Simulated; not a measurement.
Computed results, one entry a study.

```
! title: SrBeBrN (built on the sites of a database entry of Sr2BrN): relaxing the cell for a phonon run
! method: DFT PBEsol, scalar-relativistic, plane waves, PAW
! program: unnamed code
! settings of one run: cutoff 420 eV, 9×9×9 k-mesh, fixed occupations
! cost: 4 runs, 26 s in all on 8 threads of Arm Neoverse V2, shared host (the runs of this entry)
! notes: The structure was built from a prototype and need not be the compound’s stable phase. The starting cell was built on a prototype and not taken from a measurement, so the phase need not exist.
! space group after relaxation (within 0.01 Å): R3m
! lattice constant a: 3.376 Å
! lattice constant b: 3.376 Å
! lattice constant c: 19.809 Å
! volume per atom: 16.3 Å³
! gap on the k-mesh: 1.72 eV
CELL_PARAMETERS angstrom
1.68804 0.97459 6.60316
-1.68804 0.97459 6.60316
0.00000 -1.94918 6.60315
ATOMIC_POSITIONS crystal
Sr 0.22611 0.22611 0.22611
Be 0.78521 0.78521 0.78521
Br 0.00847 0.00847 0.00847
N 0.48021 0.48021 0.48021
```

[Logs are printed without paths, hosts, clocks, repeated set-up lines and the standing remarks that a program may print on its own settings, such as how far it seeks lower states.]

[Hosts, paths, dates, database ids (printed as entryN), source tags and the programs' standing remarks are cut or masked in the printed files.]
